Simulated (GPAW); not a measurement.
# Core-hole calculation of the Si K edge in diamond-type (Si)₁₋ₓ(Ge)ₓ at x = 0.75

Aim: the Si K edge in diamond-type (Si)₁₋ₓ(Ge)ₓ at x = 0.75, one member of a composition series.

Main program and level: GPAW 26.7.0; X-ray absorption from dipole matrix elements to empty bands, plane-wave PAW PBE.

## Step 1: Starting point

The cell holds 16 atoms: 4 Si and 12 Ge. Its edges and angles: a = 7.921 Å, b = 7.921 Å, c = 7.921 Å, α = 60.0°, β = 60.0°, γ = 60.0°. 16-atom diamond-type cell, 12 of 16 Si sites taken by Ge at random, lattice constants typed for the ends and interpolated (Vegard).

Structure file:

```cif
data_structure
_symmetry_space_group_name_H-M 'P 1'
_symmetry_Int_Tables_number 1
_cell_length_a 7.9214
_cell_length_b 7.9214
_cell_length_c 7.9214
_cell_angle_alpha 60.000
_cell_angle_beta 60.000
_cell_angle_gamma 60.000
_cell_volume 351.47
loop_
_atom_site_label
_atom_site_type_symbol
_atom_site_fract_x
_atom_site_fract_y
_atom_site_fract_z
_atom_site_occupancy
Si1 Si 0.99932 0.00209 0.00154 1
Si2 Si 0.12267 0.12297 0.12379 1
Ge3 Ge 0.00032 0.00109 0.50006 1
Ge4 Ge 0.12602 0.12650 0.62140 1
Ge5 Ge 0.99749 0.49927 0.99918 1
Ge6 Ge 0.12476 0.62477 0.12205 1
Ge7 Ge 0.00090 0.50109 0.49663 1
Ge8 Ge 0.12393 0.62430 0.62831 1
Ge9 Ge 0.50148 0.99813 0.00051 1
Si10 Si 0.62472 0.12662 0.12329 1
Ge11 Ge 0.50229 0.99653 0.49905 1
Ge12 Ge 0.62692 0.12342 0.62705 1
Si13 Si 0.50155 0.50181 0.99887 1
Ge14 Ge 0.62445 0.62355 0.12831 1
Ge15 Ge 0.49681 0.50116 0.49551 1
Ge16 Ge 0.62692 0.62639 0.62645 1
```

## Step 2: Relaxation

Bond lengths around the absorber set the edge shape, so the atoms are relaxed before any spectrum.

File relax.py:

```python
import numpy as np
from ase import Atoms
from ase.parallel import parprint, paropen
from gpaw import GPAW, PW, FermiDirac, Mixer, MixerDif, setup_paths
from ase.optimize import BFGS

atoms = Atoms('Si2Ge7SiGe2SiGe3',
    cell=[[0, 5.60125, 5.60125],
     [5.60125, 0, 5.60125],
     [5.60125, 5.60125, 0]],
    scaled_positions=[[0.999321, 0.002093, 0.001545],
     [0.122667, 0.122971, 0.123785],
     [0.000324, 0.00109, 0.500056],
     [0.126025, 0.126498, 0.621401],
     [0.997486, 0.499265, 0.999184],
     [0.124756, 0.62477, 0.122054],
     [0.000897, 0.501089, 0.496628],
     [0.12393, 0.624299, 0.628311],
     [0.50148, 0.998135, 0.000508],
     [0.624722, 0.126624, 0.123293],
     [0.502288, 0.996534, 0.499048],
     [0.626918, 0.123423, 0.627046],
     [0.501546, 0.501807, 0.998866],
     [0.624447, 0.62355, 0.128311],
     [0.496814, 0.501156, 0.495515],
     [0.626924, 0.626387, 0.626445]],
    pbc=True)
atoms.calc = GPAW(legacy_gpaw=True, mode=PW(400, force_complex_dtype=True), xc='PBE', setups={},
    kpts={'size': (3, 3, 3), 'gamma': True}, occupations=FermiDirac(0.08),
    charge=0, mixer=Mixer(0.1, 5, 50), maxiter=150,
    convergence={'density': 0.0001, 'eigenstates': 1e-6}, txt='relax.txt')
steps = []
opt = BFGS(atoms, logfile='-')
opt.attach(lambda: steps.append([atoms.get_potential_energy(), float(np.linalg.norm(atoms.get_forces(), axis=1).max())]))
done = opt.run(fmax=0.05, steps=30)
out = dict(done=bool(done), steps=steps, frac=atoms.get_scaled_positions().tolist())
import json
with paropen('out.json', 'w') as f:
    json.dump(out, f)
```

Command:

```sh
$ OMP_NUM_THREADS=1 mpirun -n 4 gpaw python relax.py
```

Numbers of over 12 decimals in the logs are rounded to 6 here.

Output:

```text
Input parameters:
  convergence: {density: 0.0001,
                eigenstates: 1e-06}
  kpts: {gamma: True,
         size: (3, 3, 3)}
  maxiter: 150
  mixer: {backend: pulay,
          beta: 0.1,
          method: separate,
          nmaxold: 5,
          weight: 50}
  mode: {ecut: 400.0,
         force_complex_dtype: True,
         name: pw}
  occupations: {fixmagmom: False,
                name: fermi-dirac,
[...]
No difference between direct/indirect transitions

Forces in eV/Ang:
[...]
14 Ge   -0.00801    0.00712    0.01698
 15 Ge    0.01506   -0.00761    0.00860
Step     Time          Energy          fmax
BFGS:    0 02:04:47      -74.879496        0.982400
BFGS:    1 02:05:34      -74.951561        0.684071
BFGS:    2 02:06:20      -75.038989        0.157042
BFGS:    3 02:06:48      -75.041258        0.128080
BFGS:    4 02:07:20      -75.044280        0.028642
[key lines of the parts left out:]
Converged after 8 iterations.
Dipole moment: (-29.394666, -27.666880, -27.473095) |e|*Ang
Free energy:    -75.044280
Fermi level: 6.01265
```

Wall time 3.9 min (4 MPI ranks of Arm Neoverse N1, shared host); peak memory 0.31 GiB.

In 4 steps the energy fell by 164 meV (energies extrapolated to zero smearing) and the largest force to 0.029 eV/Å. Atom 15 (Ge; the text counts from 1, the script from 0) is among those that moved most, by 0.05 Å.

## Step 3: Ground state of the crystal

The ground state comes first: it tells whether the system has a gap, which decides how the excited electron is treated.

File scf.py:

```python
import numpy as np
from ase import Atoms
from ase.parallel import parprint, paropen
from gpaw import GPAW, PW, FermiDirac, Mixer, MixerDif, setup_paths
from gpaw.test import gen
setup_paths.insert(0, '.')
gen('Si', name='nch1s', xcname='PBE', corehole=(1, 0, 0), write_xml=True)
from gpaw.mpi import world
world.barrier()

atoms = Atoms('Si2Ge7SiGe2SiGe3',
    cell=[[0, 5.60125, 5.60125],
     [5.60125, 0, 5.60125],
     [5.60125, 5.60125, 0]],
    scaled_positions=[[0.9963663, 0.0038305, 0.0016139],
     [0.1233183, 0.121868, 0.1231776],
     [0.0019542, 0.0021351, 0.4949157],
     [0.1248502, 0.1243128, 0.628277],
     [0.0007385, 0.493496, 0.0021118],
     [0.1282261, 0.628737, 0.1190863],
     [0.0011379, 0.5008825, 0.4971524],
     [0.1235394, 0.625321, 0.6255175],
     [0.4966243, 0.0030921, 0.0035205],
     [0.6279255, 0.1294297, 0.1210563],
     [0.5030687, 0.0010381, 0.4943892],
     [0.6252668, 0.124273, 0.6254832],
     [0.5016217, 0.4959435, 0.0010014],
     [0.6225997, 0.6232858, 0.1244083],
     [0.4988524, 0.4994656, 0.5010843],
     [0.6244617, 0.6225872, 0.6292052]],
    pbc=True)
atoms.calc = calc = GPAW(legacy_gpaw=True, mode=PW(400, force_complex_dtype=True), xc='PBE', setups={1: 'nch1s'},
    kpts={'size': (3, 3, 3), 'gamma': True}, occupations=FermiDirac(0.05),
    charge=0, mixer=Mixer(0.1, 5, 50), maxiter=150,
    convergence={'density': 0.0001, 'eigenstates': 1e-6}, txt='scf.txt')
energy = atoms.get_potential_energy() + calc.get_reference_energy()
ef = calc.get_fermi_level()
out = dict(energy=energy, fermi=ef, forces=atoms.get_forces().tolist())
parprint(f'all-electron energy {energy:.4f} eV, Fermi level {ef:.4f} eV')
ev = np.array([[calc.get_eigenvalues(k, s) for k in range(len(calc.get_ibz_k_points()))] for s in range(calc.get_number_of_spins())])
out['homo'], out['lumo'], out['counts'] = ev[ev < ef].max(), ev[ev > ef].min(), sorted(set((ev < ef).sum((0, 2)).tolist()))
out['filled'] = (ev[:, 0] < ef).sum(1).tolist()
import json
with paropen('out.json', 'w') as f:
    json.dump(out, f)
```

Command:

```sh
$ OMP_NUM_THREADS=1 mpirun -n 4 gpaw python scf.py
```

Output:

```text
Input parameters:
  convergence: {density: 0.0001,
                eigenstates: 1e-06}
  kpts: {gamma: True,
         size: (3, 3, 3)}
  maxiter: 150
  mixer: {backend: pulay,
          beta: 0.1,
          method: separate,
          nmaxold: 5,
          weight: 50}
  mode: {ecut: 400.0,
         force_complex_dtype: True,
         name: pw}
  occupations: {fixmagmom: False,
                name: fermi-dirac,
                width: 0.05}
  setups: {1: nch1s}
  xc: PBE

Initialize ...

[... PAW data sets ...]

Reference energy: -716717.031475  # eV

Spin-paired calculation

[... convergence settings ...]
Symmetries present (total): 1
  [... symmetry matrices ...]

27 k-points: 3 x 3 x 3 Monkhorst-Pack grid
14 k-points in the irreducible part of the Brillouin zone
       k-points in crystal coordinates                weights
   0:     0.00000000    0.00000000    0.00000000          1/27
   1:     0.00000000    0.00000000    0.33333333          2/27
   2:     0.00000000    0.33333333   -0.33333333          2/27
   3:     0.00000000    0.33333333    0.00000000          2/27
   4:     0.00000000    0.33333333    0.33333333          2/27
   5:     0.33333333   -0.33333333   -0.33333333          2/27
   6:     0.33333333   -0.33333333    0.00000000          2/27
   7:     0.33333333   -0.33333333    0.33333333          2/27
   8:     0.33333333    0.00000000   -0.33333333          2/27
   9:     0.33333333    0.00000000    0.00000000          2/27
          ...
  13:     0.33333333    0.33333333    0.33333333          2/27

Wave functions: Plane wave expansion
  Cutoff energy: 400.000 eV
  Number of coefficients (min, max): 6374, 6405
  Pulay-stress correction: 0.000000 eV/Ang^3 (de/decut=0.000000)
  Using FFTW library
  Wavefunction extrapolation:
    Improved wavefunction reuse through dual PAW basis

Occupation numbers: Fermi-Dirac:
  width: 0.0500  # eV

Eigensolver
   Davidson(niter=2)

Densities:
  Coarse grid: 40*40*40 grid
  Fine grid: 80*80*80 grid
  Total Charge: 0.000000

Density mixing:
  Method: separate
  Backend: pulay
  Linear mixing parameter: 0.1
  old densities: 5
  Width of damping distribution: 1.1
  Damping of long wavelength oscillations: 50

[... Hamiltonian set-up ...]
Number of atoms: 16
Number of atomic orbitals: 64
Number of bands in calculation: 43
Number of valence electrons: 64
Bands to converge: occupied

... initialized

Initializing position-dependent things.

Density initialized from atomic densities
Creating initial wave functions:
  43 bands from LCAO basis set

                             Ge
                    Ge
           Si           Ge
                      Ge
                Si
             Si  Ge        Ge
                  Ge
         Ge            Ge
                    Ge
              Ge
           Si
                Ge

Atomic positions and initial magnetic moments

Positions:
   0 Si     0.030495    5.589937    5.602352    ( 0.0000,  0.0000,  0.0000)
   1 Si     1.372562    1.380685    1.373350    ( 0.0000,  0.0000,  0.0000)
   2 Ge     2.784106    2.783093    0.022905    ( 0.0000,  0.0000,  0.0000)
   3 Ge     4.215444    4.218454    1.395624    ( 0.0000,  0.0000,  0.0000)
   4 Ge     2.776023    0.015965    2.768331    ( 0.0000,  0.0000,  0.0000)
   5 Ge     4.188745    1.385259    4.239940    ( 0.0000,  0.0000,  0.0000)
   6 Ge     5.590243    2.791049    2.811942    ( 0.0000,  0.0000,  0.0000)
[...]
13 Ge     4.188022    4.184179    6.978516    ( 0.0000,  0.0000,  0.0000)
  14 Ge     5.604330    5.600895    5.591829    ( 0.0000,  0.0000,  0.0000)
  15 Ge     7.011602    7.022102    6.985033    ( 0.0000,  0.0000,  0.0000)

Unit cell:
           periodic     x           y           z      points  spacing
  1. axis:    yes    0.000000    5.601250    5.601250    40     0.1617
  2. axis:    yes    5.601250    0.000000    5.601250    40     0.1617
  3. axis:    yes    5.601250    5.601250    0.000000    40     0.1617

  Lengths:   7.921364   7.921364   7.921364
  Angles:   60.000000  60.000000  60.000000

Effective grid spacing dv^(1/3) = 0.1764

iter:   1   -75.396493
iter:   2   -75.357166   -2.12  -0.86
iter:   3   -75.458208   -1.60  -0.90
iter:   4   -75.124985   -2.85  -1.24
iter:   5   -75.071562   -2.75  -1.69
iter:   6   -75.061501   -3.67  -1.71
iter:   7   -75.044355c  -3.93  -1.91
iter:   8   -75.044313c  -3.21  -2.26
iter:   9   -75.038733c  -4.34  -2.41
iter:  10   -75.038257c  -4.56  -2.83
iter:  11   -75.038241c  -6.62c -3.39
iter:  12   -75.038242c  -6.28c -3.48
iter:  13   -75.038243c  -6.83c -3.63
iter:  14   -75.038257c  -6.65c -3.75
iter:  15   -75.038246c  -6.62c -3.80
iter:  16   -75.038248c  -8.35c -4.25c

Converged after 16 iterations.

Dipole moment: (-29.390029, -27.661729, -27.466454) |e|*Ang

Energy contributions relative to reference atoms: (reference = -716717.031475)

Kinetic:       +188.994529
Potential:     -167.728095
External:        +0.000000
XC:             -96.305175
Entropy (-ST):   -0.003888
Local:           +0.002438
SIC:             +0.000000
--------------------------
Free energy:    -75.040192
Extrapolated:   -75.038248

Showing only first 2 kpts
 Kpt  Band  Eigenvalues  Occupancy
  0    30      5.85631    1.91455
  0    31      5.87321    1.88221
  0    32      6.13442    0.15845
  0    33      6.15633    0.10520

  1    30      5.38309    1.99999
  1    31      5.38802    1.99999
  1    32      6.58442    0.00002
  1    33      6.65681    0.00000

Fermi level: 6.01178

Gap: 0.261 eV
Transition (v -> c):
  (s=0, k=0, n=31, [0.00, 0.00, 0.00]) -> (s=0, k=0, n=32, [0.00, 0.00, 0.00])
No difference between direct/indirect transitions

Forces in eV/Ang:
  0 Si   -0.00043    0.00845   -0.00013
  1 Si    0.00750   -0.00474    0.01788
  2 Ge    0.00198   -0.00045   -0.00052
  3 Ge   -0.00213    0.00009   -0.01056
  4 Ge    0.01399    0.00268    0.00760
  5 Ge    0.00885    0.01135    0.00090
  6 Ge   -0.00195    0.00486   -0.01461
[...]
13 Ge   -0.01292   -0.01431    0.00513
 14 Ge   -0.00689    0.00308    0.01354
 15 Ge    0.01460   -0.00776    0.00814
Scalar-relativistic atomic PBE calculation for Si (Silicon, Z=14)
Core hole in 1s state (1s occupation: 2.0)
450 radial gridpoints.
|------------------------------------------------|
|------------------------------------------------|
[... the atom generator's iteration count ...]

Energy contributions:
-------------------------
Kinetic:     +290.505138
XC:           -20.648327
Potential:   -559.674629
-------------------------
Total:       -289.817817

state      eigenvalue         ekin         rmax
-----------------------------------------------
1s^2.0 :   -65.623113    92.786473        0.073
2s^2.0 :    -5.126087    13.134468        0.455
2p^6.0 :    -3.511732    12.248328        0.388
3s^2.0 :    -0.397334     1.579131        1.789
3p^2.0 :    -0.149969     1.007513        2.155
-----------------------------------------------
(units: Bohr and Hartree)

Generating PAW setup
Kinetic energy of the core from tauc = 285.948705
Cutoffs:
rc(s)=2.000
rc(p)=2.000
rc(d)=2.000
rc(vbar)=1.800
rc(comp)=2.000
rc(nct)=2.000

Kinetic energy of the core states: 285.331851
Charge: 0.0
Core electrons: 10.0
Valence electrons: 4.0
Pseudo-core charge: 0.181389
Shape function alpha=2.500
Pseudo-electron charge 4.411452
state    eigenvalue         norm
--------------------------------
3s(2) :    -0.397334     1.109262
*s    :     0.602666
3p(2) :    -0.149969     1.005769
*p    :     0.850031
*d    :     0.000000
--------------------------------

Diagonalizing with gridspacing h=0.050

state   all-electron     PAW
-------------------------------
3s:      -0.397334    -0.397486
3p:      -0.149969    -0.150100
*d:                    0.031888
*f:                    0.068154
-------------------------------
all-electron energy -716792.0697 eV, Fermi level 6.0118 eV
```

It took 69 s on 4 MPI ranks; peak memory 0.32 GiB.

The mesh shows a gap of only 0.26 eV, so the system is treated as a metal and the core electron is put at the Fermi level (neutral cell).

## Step 4: Reference energy of the cell

The photon energy needs a difference of total energies, so the cell and mesh of the coming hole run are first run without a hole.

Edit scf.py of step 3 so:

```diff
@@ -32,3 +32,3 @@
 atoms.calc = calc = GPAW(legacy_gpaw=True, mode=PW(400, force_complex_dtype=True), xc='PBE', setups={1: 'nch1s'},
-    kpts={'size': (3, 3, 3), 'gamma': True}, occupations=FermiDirac(0.05),
+    kpts={'size': (3, 3, 3), 'gamma': True}, occupations=FermiDirac(0.1),
     charge=0, mixer=Mixer(0.1, 5, 50), maxiter=150,
```

Output:

```text
Input parameters:
  convergence: {density: 0.0001,
                eigenstates: 1e-06}
  kpts: {gamma: True,
         size: (3, 3, 3)}
  maxiter: 150
  mixer: {backend: pulay,
          beta: 0.1,
          method: separate,
          nmaxold: 5,
          weight: 50}
  mode: {ecut: 400.0,
         force_complex_dtype: True,
         name: pw}
  occupations: {fixmagmom: False,
                name: fermi-dirac,
[...]
3s(2) :    -0.397334     1.109262
*s    :     0.602666
3p(2) :    -0.149969     1.005769
*p    :     0.850031
*d    :     0.000000
--------------------------------

Diagonalizing with gridspacing h=0.050

state   all-electron     PAW
-------------------------------
3s:      -0.397334    -0.397486
3p:      -0.149969    -0.150100
*d:                    0.031888
*f:                    0.068154
-------------------------------
all-electron energy -716792.0665 eV, Fermi level 6.0065 eV
[key lines of the parts left out:]
Converged after 16 iterations.
Dipole moment: (-29.396092, -27.670230, -27.476099) |e|*Ang
Free energy:    -75.048486
Fermi level: 6.00655
```

It took 67 s on 4 MPI ranks; peak memory 0.32 GiB.

Reference energy: -716792.066 eV with the cores included.

(Continued in part 2 of 3.)

[Banner, clock and machine lines of the logs are left out without a mark of their own.]

[Logs are printed without paths, hosts, clocks, repeated set-up lines and the standing remarks that a program may print on its own settings, such as how far it seeks lower states.]

[Hosts, paths, dates, database ids (printed as entryN), source tags and the programs' standing remarks are cut or masked in the printed files.]

[Lists of maxima count a maximum above −3 eV only where it reaches 4 % of the highest in the window and stands out from its surroundings by 2 % of it (1.5 % where it reaches 55 %); shoulders and weaker maxima are passed over, and of the rest the first, up to two pre-edge ones and the few strongest are named.]
